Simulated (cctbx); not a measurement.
# Nb2SbTeIr2: solution and refinement

Cell a = 9.6220 Å, b = 3.3430 Å, c = 7.9790 Å, α = 90.00°, β = 119.58°, γ = 90.00°; space group Cm (no. 8); content Ir4 Te2 Sb2 Nb4.

The data are simulated with cctbx, not measured: Ag Kα, λ = 0.56087 Å, to d = 0.75 Å, 70 % of the full sphere, strongest reflection 40000 counts, noise from counting, a 4 % proportional error and a noise floor of 2 counts (s.d.); no absorption, and some extinction, which the refinements don't model.

Charge flipping in P1 on plain amplitudes to 0.9 Å, δ = 1.1 σ, 30 % of the reflections treated as weak, 600 cycles:

```text
cycle      R  skewness
    0  0.565     0.16
   50  0.321     2.87
  100  0.297     2.81
  150  0.310     2.85
  200  0.336     2.76
  250  0.314     2.95
  300  0.316     2.69
  350  0.319     2.97
  400  0.342     2.81
  450  0.320     2.79
  500  0.307     3.05
  550  0.309     2.84
origin shift          correlation  skewness
-0.000  0.042 -0.000      0.917      2.34
taken: symmetry correlation 0.917, skewness 2.34
peak      x       y       z  mult  height/sigma
Q1    0.0888  0.5000  0.0836    2      9.9
Q2    0.4125  0.5000  0.4662    2      8.8
Q3    0.1672  0.0000  0.4080    2      6.2
Q4    0.3385  0.0000  0.1430    2      5.8
Q5    0.4144  0.5000  0.8243    2      4.7
Q6    0.1272  0.5000  0.7584    2      4.6
Q7    0.0611  0.1585  0.2318    4      4.0
Q8    0.4748  0.1928  0.9318    4      3.9
Q9    0.4396  0.5000  0.1182    2      3.5
Q10   0.4479  0.1799  0.6037    4      2.7
Q11   0.1954  0.1833  0.0571    4      2.4
```

The origin is taken among those within 0.04 of the best correlation, by the skewness of the map.

It took 0.56 s on 1 thread of Arm Neoverse N1 (shared host), peak memory 0.07 GiB.

**Question.** Which peaks are atoms, and which elements?

Heights go roughly as Z and multiplicities must add up to the content. First model: Q1 = Ir1 (2 in the cell, height 9.9), Q2 = Ir2 (2 in the cell, height 8.8), Q3 = Te1 (2 in the cell, height 6.2), Q4 = Sb1 (2 in the cell, height 5.8), Q5 = Nb1 (2 in the cell, height 4.7) and Q6 = Nb2 (2 in the cell, height 4.6). Against the true structure, Q1 is Ir, Q2 is Ir, Q3 is Te, Q4 is Sb, Q5 is Nb and Q6 is Nb; the other peaks are not atoms.

Least squares on F², isotropic:

```text
Rint 0.025, 564 unique reflections to 0.75 A
cycle     R1     wR2    GooF  max shift (A)
   1  0.4299  0.7721  18.444   0.07059
   6  0.0612  0.1571   3.753   0.00418
final R1 0.0527 wR2 0.1389 GooF 3.317  parameters 18  data/parameter 31.3
atom        x        y        z      Ueq    occ   su(xyz)  su(Uiso or U11)
Ir1    0.09721  0.50000  0.08954   0.0086  1.000  0.00015  0.0004
Ir2    0.40944  0.50000  0.46390   0.0117  1.000  0.00018  0.0004
Te1    0.16123  0.00000  0.38868   0.0153  1.000  0.00034  0.0007
Sb1    0.34785  0.00000  0.16329   0.0106  1.000  0.00033  0.0006
Nb1    0.40578  0.50000  0.80977   0.0134  1.000  0.00044  0.0008
Nb2    0.11208  0.50000  0.75979   0.0098  1.000  0.00042  0.0008
difference map: max 2.82 min -5.78 rms 1.14
Q1    0.1149  0.5000  0.7526    2    2.89  0.07 A from Nb2
Q2    0.4857  0.0000  0.4553    2    2.77  1.84 A from Ir2
Q3    0.4014  0.5000  0.8090    2    2.59  0.04 A from Nb1
Q4    0.1530  0.0000  0.3744    2    2.53  0.10 A from Te1
Q5    0.2578  0.5000  0.1024    2    2.46  1.50 A from Ir1
```

Anisotropic refinement:

```text
Rint 0.025, 564 unique reflections to 0.75 A
cycle     R1     wR2    GooF  max shift (A)
   1  0.0528  0.1390   3.375   0.00753
   2  0.0213  0.0801   1.946   0.00684
   3  0.0209  0.0782   1.899   0.02168
   4  0.0189  0.0635   1.542   0.02227
   5  0.0152  0.0402   0.977   0.00012
final R1 0.0152 wR2 0.0402 GooF 0.977  parameters 36  data/parameter 15.7
atom        x        y        z      Ueq    occ   su(xyz)  su(Uiso or U11)
Ir1    0.10017  0.50000  0.09227   0.0049  1.000  0.00005  0.0002
Ir2    0.41245  0.50000  0.46687   0.0052  1.000  0.00004  0.0002
Te1    0.15783  0.00000  0.38480   0.0059  1.000  0.00009  0.0005
Sb1    0.34487  0.00000  0.16007   0.0059  1.000  0.00010  0.0005
Nb1    0.39992  0.50000  0.80511   0.0064  1.000  0.00016  0.0005
Nb2    0.10695  0.50000  0.75559   0.0060  1.000  0.00012  0.0005
Flack x: -0.004(7)
Hooft y: -0.004(16)  Bijvoet pairs: 244
difference map: max 1.22 min -1.02 rms 0.28
Q1    0.2443  0.0000  0.6970    2    1.24  2.12 A from Nb1
Q2    0.2612  0.0000  0.8486    2    1.16  2.11 A from Nb2
Q3    0.2759  0.5000  0.4821    2    1.14  1.38 A from Ir2
Q4    0.0060  0.5000  0.6155    2    1.05  1.06 A from Nb2
Q5    0.2370  0.5000  0.0785    2    1.03  1.37 A from Ir1
Q6    0.9995  0.0000  0.9323    2    0.94  0.99 A from Nb1
```

**Reading.** The refinement ends at R1 = 0.0152, wR2 = 0.0402, GooF = 0.98, with difference density between -1.02 and 1.22 e/Å³. Every site matches the true model in element, within 0.001 Å r.m.s., up to an allowed shift of origin or inversion. Flack x = -0.004 with s.u. 0.007: x is within 3 s.u. of 0, so the absolute structure is right.

True model:

| atom | mult. | x | y | z | Ueq (Å²) |
| --- | --- | --- | --- | --- | --- |
| Ir1 | 2 | 0.3462 | 1/2 | 0.8110 | 0.0048 |
| Ir2 | 2 | 0.6585 | 1/2 | 0.1856 | 0.0054 |
| Te1 | 2 | 0.9040 | 1/2 | 0.1037 | 0.0059 |
| Sb1 | 2 | 0.0910 | 1/2 | 0.8788 | 0.0061 |
| Nb1 | 2 | 0.1460 | 0 | 0.5240 | 0.0067 |
| Nb2 | 2 | 0.8531 | 0 | 0.4743 | 0.0061 |

This is a model crystal, built by substitution and not relaxed, with assumed displacement parameters.

[Middle refinement cycles are left out of these outputs.]

[Logs are printed without paths, hosts, clocks, repeated set-up lines and the standing remarks that a program may print on its own settings, such as how far it seeks lower states.]
